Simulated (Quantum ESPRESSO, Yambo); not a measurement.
# Te2Mo (2H monolayer): G0W0 with Yambo, start to end, part 3 of 3

Aim: the G0W0 gap of Te2Mo (2H monolayer) on PBE, step by step.

Quantum ESPRESSO 7.5 and Yambo 5.3.0; PBE and many-body steps on it, plane waves. Known limits of the many-body steps: not at the basis limit; no spin-orbit coupling.

So far. Step 3 (Bands along the symmetry lines): The gap is 1.071 eV, as in the run before at this level. Step 4 (Empty states on the mesh, 6×6×1 mesh, 118 bands): On this mesh the gap is 1.071 eV.

## (6) Screening and self-energy, 6×6×1 mesh, 118 bands, screening to 108.8 eV

G0W0 replaces the xc potential by the self-energy, built once from these orbitals. Only a window of levels is corrected, while the sums run over the empty bands that the input names.

This step: G0W0 on PBE, plane waves, norm-conserving pseudopotentials.

Contents of gw1.in:

```
HF_and_locXC
gw0
dyson
ppa
em1d
rim_cut
rim_w
RandQpts= 3000000
RandGvec= 100 RL
CUTGeo= "slab z"
RandGvecW= 9 RL
EXXRLvcs= 88 Ry
VXCRLvcs= 352 Ry
Chimod= "HARTREE"
% BndsRnXp
 1 | 118 |
%
NGsBlkXp= 8 Ry
% LongDrXp
 1 | 1 | 0 |
%
% GbndRnge
 1 | 118 |
%
DysSolver= "n"
ExtendOut
PPAPntXp= 27.21138 eV
% QPkrange
 7 | 7 | 30 | 33 |
 1 | 1 | 30 | 33 |
%
```

Run with:

```console
$ OMP_NUM_THREADS=2 mpirun -n 2 yambo -F gw1.in -J gw1 -C gw1 > gw1.log
```

Log:

```text
 Yambo, version 5.3.0

 [02] CORE Variables Setup
 =========================

  [... cell, symmetries and grids as in the set-up ...]

  [02.05] Energies & Occupations
  ==============================

  [X] === General ===
  [X] Electronic Temperature                        :  0.000000  0.000000 [eV K]
  [X] Bosonic    Temperature                        :  0.000000  0.000000 [eV K]
  [X] Finite Temperature mode                       : no
  [X] El. density                                   :  0.33229E+24 [cm-3]
  [X] Fermi Level                                   :  2.611924 [eV]

  [X] === Gaps and Widths ===
  [X] Conduction Band Min                           :  1.070852 [eV]
  [X] Valence Band Max                              :  0.000000 [eV]
  [X] Filled Bands                                  :  31
  [X] Empty Bands                                   :   32  118
  [X] Direct Gap                                    :  1.070852 [eV]
  [X] Direct Gap localized at k                     :   7
  [X] Indirect Gap                                  :  1.070852 [eV]
  [X] Indirect Gap between kpts                     :   7   7
  [X] Last valence band width                       :  0.683937 [eV]
  [X] 1st conduction band width                     :  1.948565 [eV]

 [03] Transferred momenta grid and indexing
 ==========================================

 IBZ Q-points                                      :   7
 BZ  Q-points                                      :   36

 K/Q-points units:
 rlu = crystal or reduced units; cc = cartesian coordinates; iku = interal k-units

 Q [1]          [rlu]:  0.000000  0.000000  0.000000
 Q [2]          [rlu]: -0.85027E-17  0.16667       0.0000
 Q [3]          [rlu]: -0.17005E-16  0.33333       0.0000
 Q [4]          [rlu]:  0.25508E-16 -0.50000       0.0000
 Q [5]          [rlu]:  0.166667  0.166667  0.000000
 Q [6]          [rlu]:  0.166667  0.333333  0.000000
 Q [7]          [rlu]:  0.333333  0.333333  0.000000

 [04] Coloumb potential Random Integration (RIM)
 ===============================================

 Performing RIM of v_slab

  [04.01] RIM initialization
  ==========================

  * Diagonal components only detected *

  8 x (sBL volume)        :  0.043778 [a.u.]
  sBZ random points       :  3000000
  Points outside the sBZ  :  24001124
  RL volume               :  0.197002 [a.u.]
  Integrated volume       :  0.196993 [a.u.]

  [04.02] RIM integrals
  =====================

  Gamma point sphere radius             :  0.042204 [a.u.]
  Points outside the sphere             :  2398760
  [Int_sBZ(q=0) 1/q^2]*(Vol_sBZ)^(-1/3) =:  7.597399
                                 should be <:  7.795600

  Summary of Coulomb integrals for non-metallic bands |Q|[au] RIM/Bare

  Q [1] 0.100000E-4 0.974575 * Q [2] 0.179743 1.054596
  Q [5] 0.311325 1.038727 * Q [3] 0.359487 1.031573
  Q [6] 0.475556 1.019763 * Q [4] 0.539230 1.015358
  Q [7] 0.622649 1.011774
  Non-periodic chartesian directions : none
  Optical renormalization            :  32.12534 [au]
  Polarizability dimension           : length

 [05] Coloumb potential CutOffslab
 =================================

 Cut directionsZ
 Slab Cutoff:Z
 Symmetry test passed : yes

 [06] Dipoles
 ============

  [06.01] Setup: observables and procedures
  =========================================

  [WARNING] [x,Vnl] slows the Dipoles computation. To neglect it rename the ns.kb_pp file

 [07] Dynamic Dielectric Matrix (PPA)
 ====================================

 [WR./gw1//ndb.pp]---------------------------------------------------------------
  Brillouin Zone Q/K grids (IBZ/BZ)                :    7   36    7   36
  RL vectors                                       :  21041 [WF]
  Coulomb cutoff potential                         : slab z
  Electronic Temperature                           :  0.000000 [K]
  Bosonic    Temperature                           :  0.000000 [K]
  PPA    diel. fun.  energies                      : Perdew, Burke & Ernzerhof(X)+Perdew, Burke & Ernzerhof(C)
  wavefunctions                                    : Perdew, Burke & Ernzerhof(X)+Perdew, Burke & Ernzerhof(C)
  Global Gauge                                     : length
  X matrix size                                    :   443
  X band range                                     :    1  118
  X e/h energy range                               : -1.000000 -1.000000 [eV]
  X Time ordering                                  : R
  X Hxc Kernel                                     : HARTREE
  X Drude frequency                                :  0.000000  0.000000
  X poles                                          :  100.0000 [o/o]
  RL vectors in the sum                            :  21041
  [r,Vnl] included                                 : yes
  Field direction                                  :  0.707107E-5  0.707107E-5   0.00000
  BZ energy Double Grid                            : no
  BZ energy DbGd points                            : 0
  BZ Q point size factor                           : -1.000000
  X Optical Averaged directions                    : none

 [08] Local Exchange-Correlation + Non-Local Fock
 ================================================

 [VXC] Plane waves :  140309
 [EXS] Plane waves :  17477

 QP @ state[ 1 ] K range:  1  1
 QP @ state[ 1 ] b range:   30   33
 QP @ state[ 2 ] K range:   7   7
 QP @ state[ 2 ] b range:   30   33

 [xc] Functional : Perdew, Burke & Ernzerhof(X)+Perdew, Burke & Ernzerhof(C)
 [xc] LIBXC used to calculate xc functional
  PP Number of Atomic Species                      :  2
  NLCC RL compoments                               :  140309
  PP Number of Atomic Species                      :  2
  NLCC RL compoments                               :  140309

 [xc] E_xc :  -48.77650 [Ha]
      E_xc :  -97.55299 [Ry]

  Local XC kind (lXC) : Perdew, Burke & Ernzerhof(X)+Perdew, Burke & Ernzerhof(C)
  Non-Local XC kind (nlXC) : Hartree-Fock

  Corrections @ K [1] :  [eV]
 <30|nlXC|30> = -17.49100 -0.21537E-17 <30|lXC|30> = -16.55198  0.000000
 <31|nlXC|31> = -15.90891  0.13180E-16 <31|lXC|31> = -15.07956  0.000000
 <32|nlXC|32> = -10.92100 -0.25893E-17 <32|lXC|32> = -14.99671  0.94408E-16
 <33|nlXC|33> = -10.92099 -0.15253E-17 <33|lXC|33> = -14.99672 -0.37763E-15

  Corrections @ K [7] :  [eV]
 <30|nlXC|30> = -16.77308  0.14882E-16 <30|lXC|30> = -14.57315  0.000000
 <31|nlXC|31> = -16.11289 -0.26021E-16 <31|lXC|31> = -15.90065  0.23602E-16
 <32|nlXC|32> = -12.90947  0.11688E-18 <32|lXC|32> = -16.95452  0.000000
 <33|nlXC|33> = -10.88258  0.40379E-17 <33|lXC|33> = -15.05183 -0.94408E-16

  [08.01] Hartree-Fock occupations report
  =======================================

  [Hartree-Fock] === General ===
  [Hartree-Fock] Electronic Temperature             :  0.000000  0.000000 [eV K]
  [Hartree-Fock] Bosonic    Temperature             :  0.000000  0.000000 [eV K]
  [Hartree-Fock] Finite Temperature mode            : no
  [Hartree-Fock] El. density                        :  0.33229E+24 [cm-3]
  [Hartree-Fock] Fermi Level                        :  2.611924 [eV]

  [Hartree-Fock] === Gaps and Widths ===
  [Hartree-Fock] Conduction Band Min                :  1.300822 [eV]
  [Hartree-Fock] Valence Band Max                   : -0.212244 [eV]
  [Hartree-Fock] Filled Bands                       :  31
  [Hartree-Fock] Empty Bands                        :   32  118
  [Hartree-Fock] Direct Gap                         :  1.708305 [eV]
  [Hartree-Fock] Direct Gap localized at k          :   4
  [Hartree-Fock] Indirect Gap                       :  1.513066 [eV]
  [Hartree-Fock] Indirect Gap between kpts          :   7   5
  [Hartree-Fock] Last valence band width            :  1.066885 [eV]
  [Hartree-Fock] 1st conduction band width          :  5.794308 [eV]

 [09] Dyson equation: Newton solver
 ==================================

  [09.01] RIM-W interpolation
  ===========================

  [WARNING] RIM-W works only for 2D semiconductors with slab cutoff
  Found compatible q grid: 2D
  q_min[ 1 ]:  0.16667      0.10034E-10   0.0000     [rlu]
   0.166667  0.083333  0.000000 [iku]
  q_min[ 2 ]:  0.85027E-17  0.16667       0.0000     [rlu]
  -0.54059E-11  0.16667       0.0000     [iku]
  G-vectors :   9
  G-vectors loaded:   63
  Number of interpolated frequencies:  2

  Evaluating coefficients q = 0
  Evaluating coefficients q = 0

  [09.02] RIM-W integrals
  =======================

  8 x (sBL volume)        :  0.043778 [a.u.]
  sBZ random points       :  3000000
  Points outside the sBZ  :  24001124
  RL volume               :  0.197002 [a.u.]
  Integrated volume       :  0.196993 [a.u.]

  [09.03] RIM integrals
  =====================

  Comparison between head Wc = W - v averages: < Wc > [au] RIM-W/RIM

   < -Wc [Q = 1] > 0.426649E-1 0.834078E-4 * < -Wc [Q = 2] > 0.005466 0.005283
   < -Wc [Q = 3] > 0.976659E-3 0.958206E-3 * < -Wc [Q = 4] > 0.333258E-3 0.329910E-3
   < -Wc [Q = 5] > 0.001417 0.001384 * < -Wc [Q = 6] > 0.469443E-3 0.464299E-3
   < -Wc [Q = 7] > 0.225626E-3 0.224125E-3

  Comparison between head Wc = W - v averages: < Wc > [au] RIM-W/RIM

   < -Wc [G = 1,G`=0] > 0.426649E-1 0.834078E-4 * < -Wc [G = 2,G`=0] >-0.002483 0.000000
   < -Wc [G = 3,G`=0] >-0.002483 0.000000 * < -Wc [G = 4,G`=0] >-0.370910E-4  0.00000
   < -Wc [G = 5,G`=0] >-0.370910E-4  0.00000 * < -Wc [G = 6,G`=0] > 0.180480E-3  0.00000
   < -Wc [G = 7,G`=0] > 0.180480E-3  0.00000 * < -Wc [G = 8,G`=0] >-0.189298E-4  0.00000
   < -Wc [G = 9,G`=0] >-0.189298E-4  0.00000

 [10] G0W0 (W PPA)
 =================

 [  GW  ] Bands range     :    1  118
 [GW/PPA] G damping       :  0.100000 [eV]

 QP @ state[ 1 ] K range:  1  1
 QP @ state[ 1 ] b range:   30   33
 QP @ state[ 2 ] K range:   7   7
 QP @ state[ 2 ] b range:   30   33

  Sc/G bands                                       :    1  118
  Sc/G damping                                     :  0.100000 ev
  Sc bands terminator                              : no
  Sx RL components                                 :  17477

  QP @ state[ 1 ] K range                          :  1  1
  QP @ state[ 1 ] b range                          :   30   33
  QP @ state[ 2 ] K range                          :   7   7
  QP @ state[ 2 ] b range                          :   30   33
  GF energies kind                                 : Perdew, Burke & Ernzerhof(X)+Perdew, Burke & Ernzerhof(C)
  GF WF`s kind                                     : Perdew, Burke & Ernzerhof(X)+Perdew, Burke & Ernzerhof(C)
  Xs energies kind                                 : Perdew, Burke & Ernzerhof(X)+Perdew, Burke & Ernzerhof(C)
  Xs WF`s kind                                     : Perdew, Burke & Ernzerhof(X)+Perdew, Burke & Ernzerhof(C)

 [14] Game Over & Game summary
```

This step gave:

| Item | Value |
| --- | --- |
| G0W0 gap on the points computed | 1.747 eV |
| starting gap on the mesh | 1.071 eV |
| k of the valence top | 0.3333, 0.3333, 0 |
| k of the conduction bottom | 0.3333, 0.3333, 0 |
| least direct G0W0 gap on the computed points | 1.747 eV |
| Z at the valence top | 0.7210 |
| Z at the conduction bottom | 0.7147 |

The gap on the mesh goes from 1.07 eV to 1.75 eV, a correction of +0.68 eV.

Limits: finite bands, cutoff and mesh; no spin-orbit coupling. v1 is the top filled band, c1 the lowest empty one. Levels before and after the correction, in eV, zero at the valence-band top of each column:

```
           conduction bottom  valence top
Kohn-Sham               1.07         0.00
     G0W0               1.75         0.00
```

```csv
,level,energy (eV)
Kohn-Sham,(0.333 0.333 0) v2,-1.727
Kohn-Sham,(0.333 0.333 0) v1,0.000
Kohn-Sham,(0.333 0.333 0) c1,1.071
Kohn-Sham,(0.333 0.333 0) c2,1.871
G0W0,(0.333 0.333 0) v2,-2.124
G0W0,(0.333 0.333 0) v1,0.000
G0W0,(0.333 0.333 0) c1,1.746
G0W0,(0.333 0.333 0) c2,2.434
```

## (7) Where the time went

Times are wall times on the hardware named with each run, good to a factor of about two.

```
                          step     time  memory (GiB)
                  ground state     70 s          0.89
bands along the symmetry lines     16 s          0.63
      empty states on the mesh     48 s           1.1
```

## (8) Results

| Item | Value |
| --- | --- |
| PBE gap | 1.07 eV, direct |
| G0W0 gap on the mesh | 1.75 eV |
| GW settings | 6×6×1 mesh, 118 bands, screening to 108.8 eV, Godby-Needs plasmon pole |
| known limits | not at the basis limit; no spin-orbit coupling |

What this shows: G0W0 moves the gap on the mesh from 1.07 eV to 1.75 eV (+0.68 eV), with Z of 0.72 and 0.71 at the edges. Only 2 of the mesh's irreducible points were corrected, so a valley elsewhere could overtake. The dearest step here is «screening and self-energy». Against experiment, by G0W0@PBE: the direct gap of 1.75 eV lies +0.39 eV from the measured 1.352 ± 0.003 eV (electronic, 4 K, encapsulated, 2019); the direct gap of 1.75 eV lies +0.57 eV from the measured 1.175 eV (exciton, 4 K, encapsulated, 2019); the gap of 1.75 eV lies −0.15 eV from the measured 1.9 eV (electronic, 9 K, on HOPG, 2023); the direct gap of 1.75 eV lies +0.65 eV from the measured 1.1 eV (exciton, 300 K, on SiO2/Si, 2016). An exciton line or allowed optical edge lies below the quasiparticle gap by the binding energy; a forbidden edge can push the onset above it. The computed sheet is free-standing; a substrate or cover screens it further and lowers both gap and binding, while the exciton line moves little. The calculation has static nuclei and no excitons; a measured gap holds zero-point and thermal motion, which mostly lowers it. With atoms this heavy the missing spin-orbit coupling can matter too. Bands and cutoff are finite, so the gap is not at the basis limit. The miss can reach some tenths of an eV and take either sign; the mesh is an error of its own. In the G0W0 run levels were corrected at 2 k points alone, so a gap called «on the mesh» is the least over those, and an edge elsewhere would be missed.

[Paths, hosts, dates, memory and timing lines, banners, echoed tables and standing remarks are left out of the program output.]

[Logs are printed without paths, hosts, clocks, repeated set-up lines and the standing remarks that a program may print on its own settings, such as how far it seeks lower states.]

[Runs of the session that timed out or met a known fault of the program may be left out.]

[Hosts, paths, dates, database ids (printed as entryN), source tags and the programs' standing remarks are cut or masked in the printed files.]
